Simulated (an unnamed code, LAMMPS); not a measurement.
# Charge trapping in glassy 68B2O3-32K2O (mol %) (83 atoms), part 2 of 4

Aim: add and remove one electron in glassy 68B2O3-32K2O (mol %) (83 atoms), with atoms held and relaxed, and read trapping energy and localisation.

unnamed code; Kohn-Sham DFT, PBE, PAW (set soft_2), plane waves.

The cell: 26 B, 12 K and 45 O. The quench rate of 100 K/ps is many orders above laboratory rates. The network of bonds at the start is that of the classical potential that made the cell. Only the Γ point is sampled, in a cell whose shortest periodic width is 11 Å.

So far. Step 2 (Single point at the start): The r.m.s. force at the start is 1.1 eV/Å. Step 3 (Relaxation): The relaxation converged after 25 steps, 11.5 eV below its start, with a largest force component of 0.043 eV/Å.

### 4. Single point at the relaxed geometry

The electronic structure is read at the final geometry, in a run of its own.

Contents of input.yaml:

```yaml
crystal:
  lattice:
    - [10.60674, 0.0, 0.0]
    - [0.0, 10.60674, 0.0]
    - [0.0, 0.0, 10.60674]
  atoms:
    - { symbol: B, position: [0.20114, 0.8034, 0.99564] }
    - { symbol: B, position: [0.08699, 0.46961, 0.25535] }
    - { symbol: B, position: [0.57151, 0.0923, 0.18785] }
    - { symbol: B, position: [0.84845, 0.47336, 0.17037] }
    - { symbol: B, position: [0.17041, 0.70923, 0.23262] }
    - { symbol: B, position: [0.69502, 0.68049, 0.11285] }
    [... 71 atom lines left out ...]
    - { symbol: O, position: [0.61622, 0.60524, 0.02938] }
    - { symbol: O, position: [0.53875, 0.68047, 0.59128] }
    - { symbol: O, position: [0.32565, 0.98298, 0.39034] }
    - { symbol: O, position: [0.64214, 0.70612, 0.25077] }
    - { symbol: O, position: [0.86167, 0.95633, 0.38584] }
    - { symbol: O, position: [0.94205, 0.13157, 0.91295] }
kpoints:
  mp_grid: { grid: [1, 1, 1] }
hamiltonian:
  xc: pbe
scf:
  occupations: { method: gaussian, width: 0.025 }
output:
  forces: true
  stress: true
  populations: true
  dos:
    method: { smearing: { sigma: 0.08 } }
    de: 0.1
    projected: { site_lists: { B: [B], K: [K], O: [O] } }
  eigenvalues: true
  write_density: true
  write_potential: true
  volumetric_format: npy
```

Command:

```bash
$ dft run input.yaml --threads 4 --pin off --max-ram 8192MiB --backend cpu --events-out ev --progress --plain --runs-dir out
```

Numbers of over 12 decimals in the logs are rounded to 6 here.

What it wrote:

```text
[...]
Crystal: 83 atoms, lattice volume = 1193.289 Å³
Basis set: ecut = 420 eV, 23439 PW (Γ), exchange–correlation on 144×144×144 points (8 copies of the dense FFT grid, shifted against one another)
Bands: 311, of which v1, the nominal top of the filled ones, is band 228 counted from 1 (227 counted from 0)
Symmetry: 1 space group operations
[...]
k-points: 1
[...]
SCF iter   1: F=—  HF=-48115.748879 eV  |F-HF|=—  |Δ(HF+E_count)|=         —  Δρ=3.07e-3  dr2=2.00e-1  ethr=1.77e-3  ⟨swp⟩=6.0  Hψ=1371  notcnv=0  defer=72
[...]
SCF iter  10: F=-48115.721806 eV  HF=-48115.721806 eV  |F-HF|=4.75e-8  |Δ(HF+E_count)|=   6.71e-8  Δρ=2.80e-6  dr2=7.78e-8  ethr=2.19e-11  ⟨swp⟩=23.0  Hψ=2903  notcnv=0
SCF 1 converged in 10 iterations: F = -48115.721806 eV  dr2 = 7.78e-8
[...]
WARN: The input density's exchange-correlation potential varies sharply where the density is thin. Do not read a vacuum level from v_tot or v_xc, or from such a field of the output density. On a cell that repeats whose density bears no net charge and no dipole along the vacuum's axis use v_es (v_loc + v_h of the components); [...]
SCF converged after 10 iterations
Free energy (F): -48115.721806 eV
[...]
Internal energy: -48115.721806 eV  (E = F + TS)
E sigma→0 (E₀):  -48115.721806 eV
Fermi energy:    4.280169 eV
[...]
--- Forces (eV/Å), atoms counted from 1 ---
  atom   1  B     -0.00785838     0.00922603    -0.00858471
  atom   2  B     -0.00438836     0.00961367    -0.00196267
  atom   3  B     -0.01100322    -0.01382078     0.01023931
  atom   4  B      0.00807743     0.01438523    -0.00342862
  atom   5  B     -0.00500933    -0.00238976    -0.00299133
  atom   6  B     -0.00810891    -0.00118919    -0.01154903
  atom   7  B     -0.00663755    -0.01340507     0.00791722
  atom   8  B      0.00967093    -0.00290051    -0.00936478
  atom   9  B      0.00185484    -0.01133886     0.00840305
  atom  10  B      0.00799510    -0.00137704     0.02280597
  atom  11  B     -0.01599322    -0.00906418    -0.01080697
  atom  12  B      0.00042359     0.01336341    -0.00338411
  atom  13  B     -0.01061119    -0.00930778     0.00214374
  atom  14  B      0.00905414     0.02129530    -0.01136609
[...]
atom  82  O     -0.00728247     0.00409305    -0.00734040
  atom  83  O      0.01660596     0.00200435     0.00424643
  max |Σ_I F_I| component: 4.34e-5 eV/Å
--- Stress (GPa, compression-positive) ---
       -1.387156       0.108448      -0.264727
        0.108441      -2.548469      -0.250201
       -0.264728      -0.250201      -3.194717
  P = ⅓ Tr σ = -2.3768 GPa (-23.768 kbar)
--- Band table (eV) ---
[...]
--- Löwdin populations: 83 sites ---
  site symbol       q [e]
     0      B      2.3765
     1      B      2.4120
     2      B      2.3837
[...]
82      O      6.5060
  spilling = 0.007591 (of n_electrons = 456.000000)
```

Elapsed: 11 s, on 4 threads of Intel Xeon Platinum 8375C at 2.90GHz (Ice Lake), shared host; peak memory 1.4 GiB; 40 s of CPU time.

The program notes that the exchange-correlation potential is rough where the density is thin.

Read from the output:

* free energy: -48115.7218 eV
* free energy per atom: -579.7075 eV/atom
* SCF cycles: 10
* pressure: -2.377 GPa
* r.m.s. force component: 0.0098 eV/Å
* longest force: 0.04411 eV/Å
* Fermi energy: 4.28 eV
* gap (highest filled to lowest empty level): 2.693 eV
* spilling of the projection: 0.007591

Löwdin charges by element and coordination (they lack the spilled electrons, 0.042 e an atom on average):

```tsv
element	coordination	atoms	mean charge (e)	spread	least	most
B	all	26	0.576	0.0379	0.493	0.651
B	3	17	0.577	0.0461	0.493	0.651
B	4	9	0.576	0.0119	0.562	0.598
K	all	12	0.895	0.0095	0.877	0.911
K	4	2	0.907	0.0029	0.904	0.909
K	5	3	0.890	0.0024	0.888	0.893
K	6	6	0.894	0.0107	0.877	0.911
K	7	1	0.890	0	0.890	0.890
O	all	45	-0.495	0.0844	-0.776	-0.388
O	2	6	-0.412	0.0148	-0.431	-0.388
O	3	18	-0.460	0.0286	-0.506	-0.405
O	4	18	-0.534	0.0838	-0.762	-0.433
O	5	3	-0.633	0.102	-0.776	-0.560
```

States in the cell by windows of 1 eV, zero at the Fermi level; the larger projections on atomic orbitals stand beside the total:

```tsv
from (eV)	to (eV)	total	O p	B p	K p
-14	-13	40.9	0.4	0.2	40.0
-13	-12	0.0	0.0	0.0	0.0
-12	-11	6.7	4.7	0.5	0.0
-11	-10	13.8	9.6	1.4	0.1
-10	-9	17.5	11.9	3.2	0.1
-9	-8	20.8	14.1	5.3	0.1
-8	-7	20.1	13.7	5.5	0.1
-7	-6	20.0	13.9	4.9	0.1
-6	-5	26.7	20.4	4.1	0.1
-5	-4	38.1	32.7	3.0	0.1
-4	-3	48.1	44.5	1.6	0.1
-3	-2	42.8	40.6	0.8	0.1
-2	-1	15.4	14.9	0.2	0.0
-1	1	0.0	0.0	0.0	0.0
1	2	2.0	0.1	0.0	0.0
2	3	5.6	0.3	0.3	0.0
3	4	16.5	1.9	6.1	0.0
4	5	27.7	3.5	9.6	0.0
```

The curve was stored every 0.100 eV, coarse against its broadening of 0.08 eV, so these counts are rough.

Between -26 and -14 eV lie 121 more states.

The stored curve holds about 432 of the 456 electrons; the rest, give or take the few that broadening carries across the Fermi level, lie in deeper levels below its range.

The levels nearest the highest filled one (over half full), pooled over k-points and spins:

```tsv
level less the highest filled one (eV)	occupation
-0.470	2
-0.328	2
-0.289	2
-0.254	2
-0.105	2
0	2
2.69	0
3.69	0
3.95	0
4.35	0
4.55	0
4.65	0
```

Valence density in the ac plane at fractional y = 0.788, with atoms of B and K and O within 0.2 Å of it. It is the smooth field of the valence electrons, not physical close to the nuclei.

Values in e/Å³, 13 rows by 16 columns, each cell a mean:
```
0.0 0.1 0.4 1.3 0.7 0.1 0.1 0.1 0.1 0.1 0.1 0.2 0.2 0.2 0.1 0.0
0.0 0.0 0.5 3.0 1.6 0.4 0.4 0.2 0.1 0.1 0.1 0.2 1.6 2.6 0.7 0.0
0.0 0.0 0.1 0.5 0.4 0.5 1.2 0.5 0.1 0.1 0.1 0.2 2.1 3.2 0.9 0.0
0.0 0.0 0.0 0.0 0.1 0.2 0.3 0.2 0.1 0.0 0.0 0.0 0.2 0.3 0.1 0.0
0.0 0.0 0.0 0.0 0.1 0.1 0.1 0.1 0.1 0.1 0.0 0.0 0.0 0.0 0.0 0.0
0.0 0.0 0.0 0.0 0.4 2.2 1.1 0.2 0.1 0.1 0.0 0.0 0.0 0.0 0.0 0.0
0.0 0.0 0.0 0.1 0.8 4.8 2.3 0.2 0.0 0.1 0.1 0.0 0.0 0.1 0.0 0.0
0.0 0.0 0.1 0.4 0.4 0.7 0.5 0.3 0.2 0.2 0.2 0.1 0.1 0.4 0.3 0.1
0.0 0.1 0.7 4.6 2.5 0.5 1.7 3.9 1.3 0.5 0.5 0.1 0.1 0.3 0.2 0.0
0.0 0.1 0.5 2.2 1.1 0.2 1.0 2.8 0.8 0.6 0.7 0.2 0.0 0.0 0.0 0.0
0.0 0.1 0.3 0.3 0.1 0.0 0.1 0.1 0.1 0.1 0.2 0.2 0.1 0.0 0.1 0.1
0.0 0.2 1.0 0.9 0.2 0.0 0.0 0.0 0.0 0.0 0.3 2.6 2.6 0.3 0.1 0.1
0.0 0.1 0.6 0.8 0.2 0.0 0.0 0.0 0.0 0.1 0.3 2.6 2.7 0.3 0.0 0.0
```
Columns run along a (10.6 Å), rows up along c (10.6 Å). Atoms in or near the plane, at fractional coordinates: B at (0.20, 0.00), B at (0.58, 0.31), K at (0.82, 0.83), O at (0.45, 0.31), O at (0.35, 0.51), O at (0.22, 0.32), O at (0.74, 0.07).

Electrostatic potential energy in the ac plane at fractional y = 0.788, with atoms of B and K and O within 0.2 Å of it. With pseudopotentials it is smooth inside the atoms' cores, unlike the true potential.

Values in eV, 13 rows by 16 columns, each cell a mean:
```
  6   5  -9 -28  -4   6   8   9  10   9   9   7   5   3   4   5
  6   7   4 -25 -10  -2   1   7   8   8   8   3 -19 -28  -8   4
  6   7   8   5   4  -9 -10   3   7   7   7   2 -24 -33 -11   4
  6   6   7   7   7   6   6   8   9   8   7   6   1  -1   3   5
  5   5   5   6   7   8   7   8   9   9   8   8   7   7   6   6
  5   5   5   7   6 -13  -3   8   9  10   9   9   8   7   6   6
  5   5   6   7   1 -32 -15   9   9   9   9   8   6   5   5   5
  6   7   8   6   3 -10  -1   7   6   3   6   7   4  -2  -1   4
  6   7   1 -31 -19  -5 -12 -28 -17 -32  -7   6   5   0   1   4
  5   5   0 -15  -3   7  -1 -17  -7 -17  -2   7   7   6   5   5
  4   5   2   4   8   9   9   9   8   7   7   8   8   7   5   3
  5   6  -3  -3   6   8   8   9   9   8   6 -17 -15   7   5   3
  6   5 -13 -29  -5   7   9   9  10   9   7 -17 -16   7   7   6
```
Columns run along a (10.6 Å; values clipped at the 3rd and 97th percentile), rows up along c (10.6 Å). Atoms in or near the plane, at fractional coordinates: B at (0.20, 0.00), B at (0.58, 0.31), K at (0.82, 0.83), O at (0.45, 0.31), O at (0.35, 0.51), O at (0.22, 0.32), O at (0.74, 0.07).

Between filled and empty levels lie 2.69 eV (at Γ alone); a semilocal functional tends to put such gaps too low. In a disordered cell it changes from sample to sample, and tail or defect levels can set it. Mean Löwdin charges: B +0.58, K +0.90, O -0.49 e (they miss 0.76 % of the electrons, so they add up to more than the cell's charge).

### 5. An extra electron, atoms held

The electron count changes by one with the atoms held: a vertical process, on a uniform background, with spin and a narrow Fermi–Dirac smearing. Its energy against the neutral cell hangs on the program's zero of potential.

input.yaml, the sections that differ from step 4:

```yaml
crystal:
  lattice:
    - [10.60674, 0.0, 0.0]
    - [0.0, 10.60674, 0.0]
    - [0.0, 0.0, 10.60674]
  atoms:
    [... the 83 atom lines of step 4 ...]
total_charge: -1
scf:
  occupations: { method: fermi_dirac, width: 0.01 }
  lower_state_search: "off"
magnetization:
  spin_polarized: true
  initial_magnetization: 1
# kpoints, hamiltonian, output: as in step 4
```

What it wrote:

```text
[...]
Crystal: 83 atoms, lattice volume = 1193.289 Å³
Basis set: ecut = 420 eV, 23439 PW (Γ), exchange–correlation on 144×144×144 points (8 copies of the dense FFT grid, shifted against one another)
Bands: 312, of which v1, the nominal top of the filled ones, is band 229 counted from 1 (228 counted from 0)
Symmetry: 1 space group operations
[...]
k-points: 1
[...]
Starting moments: Σ|m| = 1 μB on 83 of 83 sites
[...]
SCF iter   1: F=—  HF=-48138.853570 eV  |F-HF|=—  |Δ(HF+E_count)|=         —  Δρ=3.66e-2 (↑3.59e-2 ↓3.66e-2)  dr2=7.90e1  dr2_m=1.97e-2  M=1.000 μB ∫|m|=1.012 μB  β_m=1.00  ethr=3.10e-3  ⟨swp⟩=7.0  Hψ=2846  notcnv=0  defer=134
[...]
spin=Collinear: Resta preconditioning applied to the charge; magnetization (m = ρ↑ − ρ↓) channel mixes plain (no charge-response kernel on spin).
SCF iter   2: F=—  HF=-48122.495819 eV  |F-HF|=—  |Δ(HF+E_count)|=         —  Δρ=2.27e-2 (↑2.26e-2 ↓2.27e-2)  dr2=3.44e1  dr2_m=2.97e-4  M=1.000 μB ∫|m|=1.023 μB  β_m=0.30  ethr=3.10e-3  ⟨swp⟩=3.0  Hψ=1082  notcnv=0  defer=154
[...]
SCF iter   8: F=—  HF=-48110.148554 eV  |F-HF|=—  |Δ(HF+E_count)|=   7.91e-3  Δρ=2.86e-4 (↑2.86e-4 ↓2.71e-4)  dr2=3.11e-3  dr2_m=1.78e-4  M=0.999 μB ∫|m|=1.013 μB  β_m=0.30  ethr=3.50e-6  ⟨swp⟩=4.0  Hψ=843  notcnv=0  defer=154
[...]
spin-set hold released at iteration 8 (site moments contracting): the magnetisation degrees of freedom join the quasi-Newton model from the next iteration; the mixer history was flushed
SCF iter   9: F=—  HF=-48110.148705 eV  |F-HF|=—  |Δ(HF+E_count)|=   1.51e-4  Δρ=2.08e-4 (↑2.08e-4 ↓1.85e-4)  dr2=1.98e-3  dr2_m=1.00e-4  M=0.999 μB ∫|m|=1.013 μB  β_m=0.65  ethr=6.80e-7  ⟨swp⟩=3.0  Hψ=651  notcnv=0  defer=154
SCF iter  10: F=—  HF=-48110.149213 eV  |F-HF|=—  |Δ(HF+E_count)|=   5.08e-4  Δρ=8.50e-5 (↑8.50e-5 ↓6.96e-5)  dr2=6.34e-4  dr2_m=3.12e-6  M=0.987 μB ∫|m|=1.002 μB  β_m=0.73  ethr=4.33e-7  ⟨swp⟩=4.5  Hψ=904  notcnv=0  defer=154
[...]
SCF iter  17: F=-48110.151088 eV  HF=-48110.151088 eV  |F-HF|=2.31e-7  |Δ(HF+E_count)|=   1.36e-7  Δρ=9.86e-7 (↑9.05e-7 ↓9.86e-7)  dr2=4.51e-8  dr2_m=3.12e-9  M=0.988 μB ∫|m|=1.003 μB  β_m=0.81  ethr=2.19e-11  ⟨swp⟩=25.0  Hψ=5808  notcnv=0
SCF iter  18: F=-48110.151088 eV  HF=-48110.151088 eV  |F-HF|=6.96e-9  |Δ(HF+E_count)|=   1.25e-7  Δρ=3.69e-7 (↑3.61e-7 ↓3.69e-7)  dr2=6.56e-9  dr2_m=6.97e-11  M=0.988 μB ∫|m|=1.003 μB  ethr=9.86e-12  ⟨swp⟩=7.5  Hψ=3448  notcnv=0
SCF 1 converged in 18 iterations: F = -48110.151088 eV  dr2 = 6.56e-9
[...]
SCF converged after 18 iterations
Magnetization: 0.9880 μB (228.9940 up, 228.0060 down)
Absolute magnetization: 1.0045 μB (∫|ρ↑−ρ↓|, with the PAW one-centre terms)
[...]
Per-site moments (μB) at R_I (Å): [(0.000432362, 0.562015), (4.367846051299066e-5, 0.603279), (0.000108754, 0.558895), (9.462926487579415e-5, 0.563845), (0.000103083, 0.551978), [...]
Free energy (F): -48110.151088 eV
[...]
Internal energy: -48110.150356 eV  (E = F + TS)
E sigma→0 (E₀):  -48110.150722 eV
Entropy (-TS):   -0.000732 eV (-0.009 meV/atom)
Fermi energy:    5.541127 eV
[...]
Σ components = -48110.151088   (vs F -48110.151088, Δ=0.00e0)
--- Forces (eV/Å), atoms counted from 1 ---
  atom   1  B      0.00060716    -0.03833264    -0.23964052
  atom   2  B     -0.03467290    -0.04613641     0.16605269
  atom   3  B      0.01210602     0.03599992     0.04624976
  atom   4  B      0.10270522    -0.02848211     0.08382762
[...]
atom  83  O     -0.08098982     0.03936713     0.20342111
  max |Σ_I F_I| component: 3.64e-5 eV/Å
--- Stress (GPa, compression-positive) ---
       -1.520367       0.090098      -0.266072
        0.090091      -2.903968      -0.243831
       -0.266074      -0.243830      -3.383352
  P = ⅓ Tr σ = -2.6026 GPa (-26.026 kbar)
--- Band table (eV) ---
[...]
--- Löwdin populations: 83 sites ---
  site symbol       q [e]    m [muB]
     0      B      2.3798     0.0006
     1      B      2.4145     0.0001
     2      B      2.3874     0.0007
[...]
82      O      6.5065     0.0040
  spilling = 0.007694 (of n_electrons = 457.000000)
```

Run time: 30 s. Hardware: 4 threads; peak memory 2.2 GiB.

An extra electron, atoms held: the energy stands 5.57 eV above that of the reference, with a moment of 0.99 μB.

The levels nearest the highest filled one (over half full), pooled over k-points and spins:

```tsv
level less the highest filled one (eV)	occupation
-2.78	1
-2.60	1
-2.59	1
0	0.994
0.102	0.006
0.876	0
1.03	0
1.33	0
```

Spin density in the ac plane at fractional y = 0.788, with atoms of B and K and O within 0.2 Å of it.

Ten even steps from '0' (-0.06 × 1e-2 e/Å³) to '9' (1.08 × 1e-2 e/Å³), each cell a mean:
```
111000011100000000000000000111
111001001100000000000000000111
221002410000000000000010000122
332101310000000000000000043123
543210000000000000000000483134
765321000000000000000000221356
887532100000000000000110112468
998642110000000000000111124579
998642110000000000000111224579
887642100000000000000111123568
776432100120000000000011123456
554321100220000000000001112344
332211000000000000000000011223
211110000000000000000000000111
111000000000000000000000000011
100001310000000000000000000000
000001200000000000000000000000
000000000000000000000000000000
000000000000000000000000000000
000000000000000000000000000000
000000000000000000000000000000
000000000000000000000000000000
000000011100000000000011000000
110000022100000000000000000011
```
Columns run along a (10.6 Å), rows up along c (10.6 Å). Atoms in or near the plane, at fractional coordinates: B at (0.20, 0.00), B at (0.58, 0.31), K at (0.82, 0.83), O at (0.45, 0.31), O at (0.35, 0.51), O at (0.22, 0.32), O at (0.74, 0.07).

### 6. An extra electron, atoms relaxed

The atoms now respond to the charge; the energy gained comes from screening by the atoms, from trapping if the charge localises, and from any strain left in the reference.

input.yaml, the sections that differ from step 5:

```yaml
output:
  forces: true
relax:
  f_tol: 0.05
  max_steps: 90
# crystal, total_charge, kpoints, hamiltonian, scf, magnetization: as in step 5
```

What it wrote:

```text
[...]
Crystal: 83 atoms, lattice volume = 1193.289 Å³
Basis set: ecut = 420 eV, 23439 PW (Γ), exchange–correlation on 144×144×144 points (8 copies of the dense FFT grid, shifted against one another)
Bands: 312, of which v1, the nominal top of the filled ones, is band 229 counted from 1 (228 counted from 0)
Symmetry: 1 space group operations
[...]
k-points: 1
[...]
Starting moments: Σ|m| = 1 μB on 83 of 83 sites
[...]
SCF iter   1: F=—  HF=-48138.853570 eV  |F-HF|=—  |Δ(HF+E_count)|=         —  Δρ=3.66e-2 (↑3.59e-2 ↓3.66e-2)  dr2=7.90e1  dr2_m=1.97e-2  M=1.000 μB ∫|m|=1.012 μB  β_m=1.00  ethr=3.10e-3  ⟨swp⟩=7.0  Hψ=2846  notcnv=0  defer=134
[...]
SCF iter  13: F=-48110.151083 eV  HF=-48110.151089 eV  |F-HF|=5.90e-6  |Δ(HF+E_count)|=   2.31e-5  Δρ=8.00e-6 (↑8.00e-6 ↓7.38e-6)  dr2=5.02e-6  dr2_m=2.74e-7  M=0.989 μB ∫|m|=1.005 μB  ethr=9.54e-9  ⟨swp⟩=4.0  Hψ=1441  notcnv=0
SCF 1 converged in 13 iterations: F = -48110.151083 eV  dr2 = 5.02e-6
[...]
relax step   1: F+E_penalty+E_count = -48110.15108344 eV  Δ(F+E_penalty+E_count) = +0.000e0 eV  max|allowed force component| = 3.169e-1 eV/Å  Δτ_max = 0.0000 Å  (13 SCF iters, dr2 threshold 6.25e-5 eV, accepted)
[...]
relax step   2: F+E_penalty+E_count = -48110.19289266 eV  Δ(F+E_penalty+E_count) = -4.181e-2 eV  max|allowed force component| = 2.171e-1 eV/Å  Δτ_max = 0.1795 Å  (9 SCF iters, dr2 threshold 6.28e-6 eV, accepted)
[...]
relax step   3: F+E_penalty+E_count = -48110.24568580 eV  Δ(F+E_penalty+E_count) = -5.279e-2 eV  max|allowed force component| = 1.717e-1 eV/Å  Δτ_max = 0.0892 Å  (9 SCF iters, dr2 threshold 2.95e-6 eV, accepted)
[...]
relax step   4: F+E_penalty+E_count = -48110.25032295 eV  Δ(F+E_penalty+E_count) = -4.637e-3 eV  max|allowed force component| = 2.548e-1 eV/Å  Δτ_max = 0.0239 Å  (5 SCF iters, dr2 threshold 1.38e-5 eV, accepted)
[...]
relax step   5: F+E_penalty+E_count = -48110.21212373 eV  Δ(F+E_penalty+E_count) = +3.820e-2 eV  max|allowed force component| = 3.976e-1 eV/Å  Δτ_max = 0.2000 Å  (7 SCF iters, dr2 threshold 4.06e-5 eV, rejected (line search))
[...]
relax step   6: F+E_penalty+E_count = -48110.26173508 eV  Δ(F+E_penalty+E_count) = -1.141e-2 eV  max|allowed force component| = 5.269e-2 eV/Å  Δτ_max = 0.0790 Å  (11 SCF iters, accepted)
[...]
relax step   7: F+E_penalty+E_count = -48110.26334595 eV  Δ(F+E_penalty+E_count) = -1.611e-3 eV  max|allowed force component| = 4.300e-2 eV/Å  Δτ_max = 0.0237 Å  (9 SCF iters, accepted)
SCF converged after 9 iterations
Magnetization: 0.9993 μB (228.9996 up, 228.0004 down)
Absolute magnetization: 1.0145 μB (∫|ρ↑−ρ↓|, with the PAW one-centre terms)
[...]
Per-site moments (μB) at R_I (Å): [(0.00041255, 0.559829), (2.180348484766324e-5, 0.604771), (6.436832999224488e-5, 0.558628), (5.890193505545036e-5, 0.563765), (9.071229188877833e-5, 0.551718), [...]
Free energy (F): -48110.263346 eV
[...]
Internal energy: -48110.263281 eV  (E = F + TS)
E sigma→0 (E₀):  -48110.263313 eV
Entropy (-TS):   -0.000065 eV (-0.001 meV/atom)
Fermi energy:    5.370051 eV
[...]
--- Forces (eV/Å), atoms counted from 1 ---
  atom   1  B      0.00782594     0.00067383     0.01651687
  atom   2  B      0.00597858     0.00201048     0.00006686
  atom   3  B     -0.00732226    -0.00677466     0.00780067
  atom   4  B     -0.00346168    -0.01385483    -0.00560115
  atom   5  B      0.01127594    -0.00354199    -0.00610739
  atom   6  B      0.00287411    -0.00032793     0.01335220
  atom   7  B     -0.02127262     0.01066025    -0.01162110
  atom   8  B     -0.00289183     0.01499029     0.01100630
  atom   9  B      0.00654492     0.02091186    -0.01092504
  atom  10  B      0.01017148     0.01012870     0.00830618
  atom  11  B      0.02035844    -0.00276856     0.01767193
  atom  12  B      0.00104038     0.00271670     0.01192140
  atom  13  B     -0.00570675     0.00560023    -0.00816863
  atom  14  B     -0.03842813    -0.01342246    -0.01875008
[...]
atom  82  O      0.00388348     0.00063683     0.00838224
  atom  83  O      0.01008133     0.00779240     0.00109975
  max |Σ_I F_I| component: 8.88e-5 eV/Å
--- Relaxed structure (7 steps of the walk, 6 accepted, 0 SCFs on fresh bases) ---
  F+E_penalty+E_count = -48110.26334595 eV   max|allowed force component| = 4.300e-2 eV/Å
  atoms:
    - { symbol: B, position: [0.202973, 0.803344, 0.996512] }
    - { symbol: B, position: [0.088394, 0.469755, 0.253648] }
    - { symbol: B, position: [0.572318, 0.092849, 0.188147] }
    - { symbol: B, position: [0.849348, 0.474093, 0.169483] }
[...]
- { symbol: O, position: [0.940996, 0.130832, 0.919235] }
```

Elapsed: 81 s, on 4 threads; peak memory 2.2 GiB.

The relaxation converged after 7 steps, 0.112 eV below its start, with a largest force component of 0.043 eV/Å.

An extra electron, atoms relaxed: the energy stands 5.46 eV above that of the reference, with a moment of 1.00 μB.

(Continued in part 3 of 4.)

[Logs are printed without paths, hosts, clocks, repeated set-up lines and the standing remarks that a program may print on its own settings, such as how far it seeks lower states.]

[Hosts, paths, dates, database ids (printed as entryN), source tags and the programs' standing remarks are cut or masked in the printed files.]
